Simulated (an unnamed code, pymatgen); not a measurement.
# What cell gives these lines?

Radiation: Cu Kα (mean) X-rays, λ = 1.54184 Å. One phase. Its formula is CaGa2GeSe4.

The pattern is calculated, not measured: kinematic powder X-ray diffraction, neutral independent atoms without anomalous dispersion, Lorentz-polarisation factor of an unpolarised beam without monochromator (pymatgen; no thermal factor). Listed are lines of intensity 0.5 or more between 10° and 50°.

```
2θ (°)   d (Å)      I
16.650  5.3245    1.2
17.059  5.1976   16.9
23.631  3.7650    1.9
29.291  3.0491   69.7
30.010  2.9776   25.0
33.665  2.6622   47.5
34.512  2.5988  100.0
37.780  2.3812    9.8
37.974  2.3695    1.8
39.491  2.2819    2.1
42.256  2.1388   10.6
45.216  2.0054    7.4
45.715  1.9846    3.6
46.538  1.9514   11.4
48.350  1.8825    5.4
```

Find the lattice, the cell and the symmetry.

The lines index on tetragonal axes, where 1/d² = (h² + k²)/a² + l²/c². Least squares over the listed lines gives 1/a² = 0.017637 and 1/c² = 0.019379 Å⁻².

```
2θ (°)  1/d² obs  hkl  1/d² calc
16.650   0.03527  110    0.03527
17.059   0.03701  101    0.03702
23.631   0.07055  200    0.07055
29.291   0.10756  211    0.10756
30.010   0.11279  112    0.11279
33.665   0.14109  220    0.14109
34.512   0.14806  202    0.14806
37.780   0.17636  310    0.17637
37.974   0.17811  301    0.17811
39.491   0.19205  103    0.19205
42.256   0.21861  222    0.21861
45.216   0.24866  321    0.24866
45.715   0.25388  312    0.25388
46.538   0.26259  213    0.26259
48.350   0.28219  400    0.28219
```

Cell: a = 7.5299 Å, c = 7.1835 Å; volume 407.3 Å³.

All indices obey h+k+l=2n, so the lattice is body-centred (I). The space group sets no further condition on zones or rows. Absences alone leave I4, I-4, I4/m, I422, I4mm, I-4m2, I-42m and I4/mmm; intensities must choose among them. The listed lines don't settle it: they also obey conditions that the true group lacks (for one, 00l: l=4n), since the lines that break them are weak, overlapped or out of range. Groups such as I4_1 and I4_122, each with conditions of its own, can't be excluded from this list.

In the model, 2 formula units of CaGa2GeSe4 fill the cell, 25.5 Å³ a site, density 4.63 g/cm³.

Structure used (CaGa2GeSe4, I-42m (no. 121)):

| site | atom | x | y | z |
| --- | --- | --- | --- | --- |
| 8i | Se | 0.8167 | 0.1833 | 0.1969 |
| 2a | Ge | 0 | 0 | 0 |
| 4c | Ga | 1/2 | 0 | 0 |
| 2b | Ca | 0 | 0 | 1/2 |

A made-up structure: cell and coordinates come from a PBE relaxation of a made-up starting structure.

Wall times of the underlying runs (CaGa2GeSe4), all on 4 threads of Arm Neoverse V2, shared host:

| program | run | level | atoms | k-mesh | cutoff | wall time |
| --- | --- | --- | --- | --- | --- | --- |
| pymatgen | X-ray powder pattern | – | – | – | – | 1.3 s |
| unnamed code | cell relaxation | PBE | 8 | 5×5×5 | 420 eV | 40 s |

[Logs are printed without paths, hosts, clocks, repeated set-up lines and the standing remarks that a program may print on its own settings, such as how far it seeks lower states.]

[A formula made up here can match a known compound.]
